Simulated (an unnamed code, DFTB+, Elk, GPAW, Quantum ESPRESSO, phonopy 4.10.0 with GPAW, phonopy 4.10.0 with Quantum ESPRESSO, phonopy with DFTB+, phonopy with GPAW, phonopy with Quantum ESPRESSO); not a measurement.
## CaBe3 (Fm-3m): zone-centre modes from displaced atoms

Is this structure of CaBe3 (Fm-3m) stable at the zone centre, and do the programs agree?

Method: DFT PBE, plane waves, GBRV ultrasoft pseudopotentials (first level), in Quantum ESPRESSO 7.5.

Report form: the programs' logs are mostly left out.

The structure was built from a prototype and need not be the compound's stable phase.

### 1. The starting structure

The structure is cubic, space group Fm-3m (No. 225). The conventional cell has a = 6.328 Å, b = 6.328 Å, c = 6.328 Å, α = 90.00°, β = 90.00°, γ = 90.00°. Nearest to Ca lie 8 Be at 2.74 Å. Nearest to Be lie 8 Be at 2.74 Å. Nearest to Be lie 4 Ca at 2.74 Å and 4 Be at 2.74 Å. Farther neighbours are not listed.

Coordinates:

```cif
data_structure
_symmetry_space_group_name_H-M 'P 1'
_symmetry_Int_Tables_number 1
_cell_length_a 4.4748
_cell_length_b 4.4748
_cell_length_c 4.4748
_cell_angle_alpha 60.000
_cell_angle_beta 60.000
_cell_angle_gamma 60.000
_cell_volume 63.36
loop_
_atom_site_label
_atom_site_type_symbol
_atom_site_fract_x
_atom_site_fract_y
_atom_site_fract_z
_atom_site_occupancy
Ca1 Ca 0.00000 0.00000 0.00000 1
Be2 Be 0.50000 0.50000 0.50000 1
Be3 Be 0.75000 0.75000 0.75000 1
Be4 Be 0.25000 0.25000 0.25000 1
```

### 2. A probe with smearing

A cheap run with smearing and empty bands tells whether the crystal has a gap, which sets the smearing width and the k meshes later on.

This step: DFT PBE, scalar-relativistic, plane waves, PAW; PAW set soft_1 (unnamed code).

File input.yaml:

```yaml
crystal:
  lattice:
    - [-3.16418396, 0.0, 3.16418396]
    - [0.0, 3.16418396, 3.16418396]
    - [-3.16418396, 3.16418396, 0.0]
  atoms:
    - { symbol: Ca, position: [0.0, 0.0, 0.0] }
    - { symbol: Be, position: [0.5, 0.5, 0.5] }
    - { symbol: Be, position: [0.75, 0.75, 0.75] }
    - { symbol: Be, position: [0.25, 0.25, 0.25] }
kpoints:
  mp_grid: { grid: [6, 6, 6] }
hamiltonian:
  xc: pbe
  pseudopotentials: { kind: paw, paw: { folder: soft_1 } }
scf:
  occupations: { method: gaussian, width: 0.1 }
output:
  forces: true
  stress: true
  eigenvalues: true
```

The run is started by

```sh
$ dft run input.yaml --threads 2 --pin off --max-ram 5120MiB --backend cpu --events-out ev --progress --plain --runs-dir out
```

Elapsed: 0.47 s, on 2 threads of Intel Xeon Platinum 8375C at 2.90GHz (Ice Lake), shared host; peak memory 0.31 GiB.

Numbers from this step:

- pressure: -6.672 GPa
- volume per atom: 15.84 Å³
- gap on the k-mesh: 0 eV

No gap opens on this mesh, so smearing is kept; the start stands at -6.7 GPa.

### 3. Relaxing the cell, Quantum ESPRESSO PBE

A level has its own equilibrium cell, which is sought here; levels that aren't relaxed below take the first one's cell. Plane waves with GBRV ultrasoft potentials: the basis doesn't move with the atoms and converges with the cutoff.

This step: DFT PBE, plane waves, GBRV ultrasoft pseudopotentials (Quantum ESPRESSO 7.5).

File relax.py:

```python
import os
import numpy as np
from ase.io import read, write
from ase.calculators.espresso import Espresso, EspressoProfile
from ase.constraints import FixSymmetry
from ase.optimize import BFGS
from ase.filters import FrechetCellFilter

def calculator(label):
    return Espresso(profile=EspressoProfile(command='mpirun -n 2 pw.x -nk 2', pseudo_dir=os.path.abspath('pseudo')), directory=label,
                    pseudopotentials={'Ca': 'Ca.upf', 'Be': 'Be.upf'}, kpts=(12, 12, 12),
                    input_data=dict(ecutwfc=61.0, ecutrho=366.0, occupations='smearing', smearing='fd', degauss=0.00735, conv_thr=1e-10,
                                    mixing_beta=0.7, electron_maxstep=200, tprnfor=True, tstress=True))

atoms = read('POSCAR')
atoms.set_constraint(FixSymmetry(atoms, symprec=1e-3))
atoms.calc = calculator('relax')
opt = BFGS(FrechetCellFilter(atoms), trajectory='relax.traj')
if not opt.run(fmax=0.002, steps=80):
    raise RuntimeError('relaxation not converged')
print('cell', atoms.cell.cellpar().round(4), 'volume per atom', round(atoms.get_volume() / len(atoms), 4))
```

File POSCAR:

```
Ca Be
 1.0000000000000000
    -3.1641839599999999    0.0000000000000000    3.1641839599999999
     0.0000000000000000    3.1641839599999999    3.1641839599999999
    -3.1641839599999999    3.1641839599999999    0.0000000000000000
 Ca  Be 
   1   3
Direct
 -0.0000000000000000  0.0000000000000000 -0.0000000000000000
  0.5000000000000000  0.5000000000000000  0.5000000000000000
  0.7500000000000001  0.7500000000000001  0.7500000000000001
  0.2500000000000000  0.2500000000000000  0.2500000000000000
```

The run is started by

```sh
$ python relax.py
```

Step by step:

```tsv
step	energy less that of the first step (eV)	volume (Å³)
1	0.0000	63.36
2	-0.0182	62.91
3	-0.1785	54.63
4	-0.1812	55.58
5	-0.1813	55.49
```

```tsv
conventional cell, symmetrised	before	after	change
a (Å)	6.328	6.055	-4.3 %
b (Å)	6.328	6.055	-4.3 %
c (Å)	6.328	6.055	-4.3 %
volume (Å³/atom)	15.84	13.87	-12.4 %
```

Final coordinates:

```cif
data_structure
_symmetry_space_group_name_H-M 'P 1'
_symmetry_Int_Tables_number 1
_cell_length_a 4.2813
_cell_length_b 4.2813
_cell_length_c 4.2813
_cell_angle_alpha 60.000
_cell_angle_beta 60.000
_cell_angle_gamma 60.000
_cell_volume 55.49
loop_
_atom_site_label
_atom_site_type_symbol
_atom_site_fract_x
_atom_site_fract_y
_atom_site_fract_z
_atom_site_occupancy
Ca1 Ca 0.00000 0.00000 0.00000 1
Be2 Be 0.50000 0.50000 0.50000 1
Be3 Be 0.75000 0.75000 0.75000 1
Be4 Be 0.25000 0.25000 0.25000 1
```

Numbers from this step:

```
volume per atom : 13.87 Å³
```

The cutoff is raised for this step, since the stress converges more slowly than the forces and a low one would shrink the cell.

### 4. Displaced cells, Quantum ESPRESSO PBE (own cell)

At the zone centre all cells move alike, so single atoms of the unit cell are moved, by 0.02 Å along the few directions that symmetry leaves unlike.

File forces.py:

```python
import os
import numpy as np
from ase.io import read, write
from ase.calculators.espresso import Espresso, EspressoProfile
from glob import glob

def calculator(label):
    return Espresso(profile=EspressoProfile(command='mpirun -n 2 pw.x -nk 2', pseudo_dir=os.path.abspath('pseudo')), directory=label,
                    pseudopotentials={'Ca': 'Ca.upf', 'Be': 'Be.upf'}, kpts=(12, 12, 12),
                    input_data=dict(ecutwfc=45.0, ecutrho=270.0, occupations='smearing', smearing='fd', degauss=0.00735, conv_thr=1e-10,
                                    mixing_beta=0.7, electron_maxstep=200, tprnfor=True, tstress=False))

forces = []
for name in sorted(glob('POSCAR-*')):
    atoms = read(name, format='vasp')
    atoms.calc = calculator(name.replace('POSCAR', 'disp'))
    forces.append(atoms.get_forces())
    print(name, 'energy', round(atoms.get_potential_energy(), 6), 'eV  largest force', round(float(abs(forces[-1]).max()), 5), 'eV/A', flush=True)
np.save('forces.npy', np.array(forces))
```

File POSCAR:

```
Ca Be
 1.0000000000000000
    -3.0273252000000008    0.0000000000000000    3.0273252000000008
     0.0000000000000000    3.0273252000000013    3.0273252000000008
    -3.0273252000000008    3.0273252000000008    0.0000000000000000
 Ca  Be 
   1   3
Direct
 -0.0000000000000000  0.0000000000000000 -0.0000000000000000
  0.5000000000000000  0.4999999999999999  0.5000000000000000
  0.7500000000000001  0.7500000000000000  0.7500000000000001
  0.2500000000000000  0.2500000000000000  0.2500000000000000
```

File displace.py:

```python
import phonopy
from phonopy.interface.calculator import read_crystal_structure, write_supercells_with_displacements

cell, info = read_crystal_structure('POSCAR', interface_mode='vasp')
ph = phonopy.Phonopy(cell, supercell_matrix=[1, 1, 1], primitive_matrix='P')
ph.generate_displacements(distance=0.02)
write_supercells_with_displacements('vasp', ph.supercell, ph.supercells_with_displacements)
ph.save('phonopy_disp.yaml')
print(len(ph.supercells_with_displacements), 'displaced supercells of', len(ph.supercell), 'atoms')
```

The run is started by

```sh
$ python displace.py
$ python forces.py
```

The largest force components lie between 0.028 and 0.16 eV/Å. The forces are taken at 45 Ry, well under the cutoff of the relaxation, so they carry a larger basis error.

### 5. Force constants by phonopy, Quantum ESPRESSO PBE (own cell)

Forces over shifts give the constants, symmetry fills in the rest, and the drift of the forces is removed so that the acoustic modes vanish at Γ.

File phonons.py:

```python
import numpy as np
import phonopy

ph = phonopy.load('phonopy_disp.yaml', produce_fc=False, is_nac=False)
f = np.load('forces.npy')
ph.forces = f - f.mean(axis=1, keepdims=True)
ph.produce_force_constants()
ph.symmetrize_force_constants()
ph.run_qpoints([[0, 0, 0]])
print('THz', np.round(ph.qpoints.frequencies[0], 3))
ph.set_irreps([0, 0, 0], degeneracy_tolerance=0.05)
ph.show_irreps()
```

The run is started by

```sh
$ python phonons.py
```

Worked out from the results:

| Item | Value |
| --- | --- |
| highest optical zone-centre mode (no LO-TO term) | 450.0 cm⁻¹ |
| lowest optical zone-centre mode | 247.0 cm⁻¹ |

No LO-TO term; unit eigenvectors of the mass-weighted matrix. Modes at Γ, with each element's share of the kinetic energy:

```tsv
mode	frequency (cm⁻¹)	symmetry	Ca %	Be %
1	0.0	T1u	60	40
2	0.0	T1u	60	40
3	0.0	T1u	60	40
4	247.0	T2g	0	100
5	247.0	T2g	0	100
6	247.0	T2g	0	100
7	256.6	T1u	5	95
8	256.6	T1u	5	95
9	256.6	T1u	5	95
10	450.0	T1u	35	65
11	450.0	T1u	35	65
12	450.0	T1u	35	65
```

Displacements in mode 6 (247.0 cm⁻¹), the largest set to 1:
```
Ca1  0.00  0.00  0.00
Be2  0.00  0.00  0.00
Be3 -0.60  0.00 -1.00
Be4  0.60  0.00  1.00
```

Displacements in mode 11 (450.0 cm⁻¹), the largest set to 1:
```
Ca1  0.50  0.00  0.00
Be2 -0.22  0.00  0.00
Be3 -1.00  0.00  0.00
Be4 -1.00  0.00  0.00
```

The lowest optical mode at Γ lies at 247 cm⁻¹.

### 6. Displaced cells, GPAW PBE

Plane waves don't move with the atoms and converge with the cutoff; the PAW setups add fixed atomic parts.

This step: DFT PBE, scalar-relativistic, plane waves, GPAW PAW setups (GPAW 26.7.0).

File forces.py:

```python
import os
import numpy as np
from ase.io import read, write
from gpaw import GPAW, PW, FermiDirac
from glob import glob
from ase.parallel import parprint, world

def calculator(label):
    return GPAW(mode=PW(650), xc='PBE', kpts={'size': (12, 12, 12), 'gamma': True}, occupations=FermiDirac(0.1),
                convergence={'forces': 1e-4, 'density': 1e-7}, maxiter=200, txt=label + '.txt')

forces = []
for name in sorted(glob('POSCAR-*')):
    atoms = read(name, format='vasp')
    atoms.calc = calculator(name.replace('POSCAR', 'disp'))
    forces.append(atoms.get_forces())
    parprint(name, 'energy', round(atoms.get_potential_energy(), 6), 'eV  largest force', round(float(abs(forces[-1]).max()), 5), 'eV/A', flush=True)
if world.rank == 0:
    np.save('forces.npy', np.array(forces))
```

POSCAR is that of step 4.

displace.py is that of step 4.

The run is started by

```sh
$ python displace.py
$ mpirun -n 2 gpaw python forces.py
```

Worked out from the results:

* net force left over, by displaced cell: 0, 0, 0 eV/Å

The largest force components lie between 0.028 and 0.16 eV/Å.

### 7. From forces to phonons, GPAW PBE

phonons.py is that of step 5.

The run is started by

```sh
$ python phonons.py
```

Numbers from this step:

| Item | Value |
| --- | --- |
| highest optical zone-centre mode (no LO-TO term) | 450.9 cm⁻¹ |
| lowest optical zone-centre mode | 249.3 cm⁻¹ |

No LO-TO term; unit eigenvectors of the mass-weighted matrix. Modes at Γ, with each element's share of the kinetic energy:

```tsv
mode	frequency (cm⁻¹)	symmetry	Ca %	Be %
1	0.0	T1u	60	40
2	0.0	T1u	60	40
3	0.0	T1u	60	40
4	249.3	T2g	0	100
5	249.3	T2g	0	100
6	249.3	T2g	0	100
7	258.7	T1u	5	95
8	258.7	T1u	5	95
9	258.7	T1u	5	95
10	450.9	T1u	35	65
11	450.9	T1u	35	65
12	450.9	T1u	35	65
```

Displacements in mode 6 (249.3 cm⁻¹), the largest set to 1:
```
Ca1  0.00  0.00  0.00
Be2  0.00  0.00  0.00
Be3  0.00  0.10 -1.00
Be4  0.00 -0.10  1.00
```

Displacements in mode 7 (258.7 cm⁻¹), the largest set to 1:
```
Ca1 -0.12 -0.05  0.01
Be2  1.00  0.41 -0.10
Be3 -0.24 -0.10  0.02
Be4 -0.24 -0.10  0.02
```

The highest optical mode goes from 450.0 cm⁻¹ in the first level to 450.9 cm⁻¹ in the same cell.

### 8. The two compared: Quantum ESPRESSO PBE GBRV ultrasoft 45 (own cell) and GPAW PBE 650

Modes are matched by rank at each shared wavevector, so modes of unlike symmetry can be paired where their order differs.

Numbers from this step:

```
root-mean-square difference : 1.89 cm⁻¹
largest difference          : 2.34 cm⁻¹
```

Mode numbers are those of the first run; the acoustic modes at Γ are left out. Frequencies side by side, by row:

```tsv
q (reciprocal lattice)	mode	Quantum ESPRESSO PBE GBRV ultrasoft 45 (own cell) (cm⁻¹)	GPAW PBE 650 (cm⁻¹)
0 0 0	4	247	249.3
0 0 0	5	247	249.3
0 0 0	6	247	249.3
0 0 0	7	256.6	258.7
0 0 0	8	256.6	258.7
0 0 0	9	256.6	258.7
0 0 0	10	450	450.9
0 0 0	11	450	450.9
0 0 0	12	450	450.9
```

The largest difference on the solved modes is 2.3 cm⁻¹, 0.52 % of the first level's highest frequency.

### 9. Forces on displaced atoms, Elk PBE

An all-electron basis needs no pseudopotential; its forces carry a basis error. Each shift is made both ways, which removes forces left at rest.

This step: DFT PBE, all-electron LAPW, scalar-relativistic valence (Elk 11.2.3 (patched)).

File forces.py:

```python
import os
import numpy as np
from ase.io import read, write
from ase.calculators.elk import ELK, ElkProfile
from glob import glob

def calculator(label):
    return ELK(profile=ElkProfile(command='elk', sppath=os.path.abspath('species') + '/'), directory=label, tasks=[0], xctype=20, ngridk=np.array((12, 12, 12)),
               rgkmax=7.0, gmaxvr=14.0, lmaxo=8, lmaxapw=10, stype=3, swidth=0.00367, epspot=1e-8, epsengy=1e-6, maxscl=200, mixtype=3, nempty=6)

forces = []
for name in sorted(glob('POSCAR-*')):
    atoms = read(name, format='vasp')
    atoms.calc = calculator(name.replace('POSCAR', 'disp'))
    forces.append(atoms.get_forces())
    print(name, 'energy', round(atoms.get_potential_energy(), 6), 'eV  largest force', round(float(abs(forces[-1]).max()), 5), 'eV/A', flush=True)
np.save('forces.npy', np.array(forces))
```

POSCAR is that of step 6.

displace.py, as its differences from that of step 6:

```diff
@@ -5,3 +5,3 @@
 ph = phonopy.Phonopy(cell, supercell_matrix=[1, 1, 1], primitive_matrix='P')
-ph.generate_displacements(distance=0.02)
+ph.generate_displacements(distance=0.03, is_plusminus=True)
 write_supercells_with_displacements('vasp', ph.supercell, ph.supercells_with_displacements)
```

The run is started by

```sh
$ python displace.py
$ OMP_NUM_THREADS=2 python forces.py
```

The run was cut off at its time limit.

The time allotted to this level ran out, so this level gives no phonons.

### 10. All levels side by side

Results are set side by side.

Optical modes at the zone centre, no LO-TO term. Levels:

```tsv
level	volume (Å³/atom)	highest (cm⁻¹)	median (cm⁻¹)	lowest optical (cm⁻¹)	imaginary modes
Quantum ESPRESSO PBE GBRV ultrasoft 45 (own cell)	13.87	450	256.6	247	0
GPAW PBE 650	13.87	450.9	258.7	249.3	0
```

The highest mode spans 450.0 to 450.9 cm⁻¹ over the rows.

### 11. Results

```
space group after relaxation                                                       : Fm-3m
highest and lowest optical mode, Quantum ESPRESSO PBE GBRV ultrasoft 45 (own cell) : 450 and 247 cm⁻¹
highest and lowest optical mode, GPAW PBE 650                                      : 451 and 249 cm⁻¹
highest optical zone-centre mode (no LO-TO term) (first level)                     : 450.0 cm⁻¹
```

With Quantum ESPRESSO PBE the optical modes of CaBe3 at the zone centre run from 247 to 450 cm⁻¹, so it is stable at Γ. In the first level's cell, GPAW PBE 650 misses Quantum ESPRESSO PBE GBRV ultrasoft 45 by 0.42 % of its highest frequency (root mean square). Where modes are paired by rank, a crossing of modes can hide larger changes than these shares show. Run on this crystal but set aside and not shown: DFTB+ GFN1-xTB (far from the first level; it missed the first level by 669 % in the root mean square). No phonons were obtained from Elk PBE. No row of the table has an imaginary mode at the zone centre; other wavevectors were not solved. These are harmonic frequencies at zero temperature: anharmonic shifts and linewidths and thermal expansion are left out. In a metal the frequencies hang on the k mesh and the smearing, most of all near Kohn anomalies. The structure is a hypothetical one, built on a prototype. The electrons are smeared by 0.1 eV in the forces, which acts like an electron temperature; in a metal or semimetal, modes can move by several per cent with it and with the k mesh.

[Host names and launcher messages were left out of these logs when they were recorded.]

[Logs are printed without paths, hosts, clocks, repeated set-up lines and the standing remarks that a program may print on its own settings, such as how far it seeks lower states.]

[Hosts, paths, dates, database ids (printed as entryN), source tags and the programs' standing remarks are cut or masked in the printed files.]
